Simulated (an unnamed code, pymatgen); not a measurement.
**Powder indexing, worked**

The list is the powder pattern of one crystalline phase, taken with neutrons of λ = 1.5402 Å. Its formula is LiAgBr3.

Simulated with pymatgen: kinematic powder neutron diffraction, constant wavelength, bound coherent scattering lengths of natural elements, Lorentz factor 1/(sin² θ cos θ), nuclear scattering alone; isotropic B of 0.35 Å² (Ag), 0.35 Å² (Br) and 0.6 Å² (Li). Listed are lines of intensity 2 or more between 1° and 40°.

```
2θ (°)   d (Å)      I
16.682  5.3085   95.4
16.696  5.3044   47.8
28.046  3.1782   24.9
29.424  3.0324   16.4
29.478  3.0269   32.5
33.732  2.6543  100.0
33.760  2.6522   49.8
37.269  2.4101   12.9
37.319  2.4070   12.8
37.338  2.4058   12.8
38.399  2.3417   19.4
38.417  2.3407   19.6
38.436  2.3396   19.5
```

Find the lattice, the cell and the symmetry.

A cell with monoclinic axes accounts for every line: 1/d² = h²a*² + k²b*² + l²c*² + 2hl a*c* cos β*. Least squares over the listed lines gives a*² = 0.017084, b*² = 0.018401, c*² = 0.035541 and 2a*c* cos β* = 0.002437 Å⁻².

```
2θ (°)  1/d² obs     hkl  1/d² calc
16.682   0.03548     110    0.03549
16.696   0.03554     001    0.03554
28.046   0.09900  2 0 -1    0.09900
29.424   0.10875     201    0.10875
29.478   0.10914     021    0.10915
33.732   0.14194     220    0.14194
33.760   0.14217     002    0.14217
37.269   0.17216     310    0.17216
37.319   0.17260  2 2 -1    0.17261
37.338   0.17277  1 1 -2    0.17278
38.399   0.18236     221    0.18236
38.417   0.18252     112    0.18253
38.436   0.18270     130    0.18269
```

Cell: a = 7.6601 Å, b = 7.3719 Å, c = 5.3109 Å, β = 92.83°; volume 299.5 Å³. Other choices of a and c in the same plane describe the same lattice.

All indices obey h+k=2n, so the lattice is C-centred (C). The space group sets no further condition on zones or rows. Absences alone leave C2, Cm and C2/m; intensities must choose among them.

In the model, 2 formula units of LiAgBr3 fill the cell, 30.0 Å³ a site, density 3.93 g/cm³.

The structure behind the pattern is LiAgBr3 in Cm (no. 8):

```csv
site,atom,x,y,z
2a,Ag,0.4686,0,0.5237
4b,Br,0.7128,0.7459,0.5329
2a,Br,0.4598,0,0.0254
2a,Li,0.1463,0,0.8484
```

A made-up structure: cell and coordinates come from a PBEsol relaxation of a made-up starting structure.

Run times and hardware (LiAgBr3), all on 4 threads of Arm Neoverse V1, shared host:

| program | run | level | atoms | k-mesh | cutoff | wall time |
| --- | --- | --- | --- | --- | --- | --- |
| pymatgen | neutron powder pattern | – | – | – | – | 1.7 s |
| unnamed code | cell relaxation | PBEsol | 5 | 5×5×5 | 420 eV | 42 s |

[Logs are printed without paths, hosts, clocks, repeated set-up lines and the standing remarks that a program may print on its own settings, such as how far it seeks lower states.]

[A formula made up here can match a known compound.]
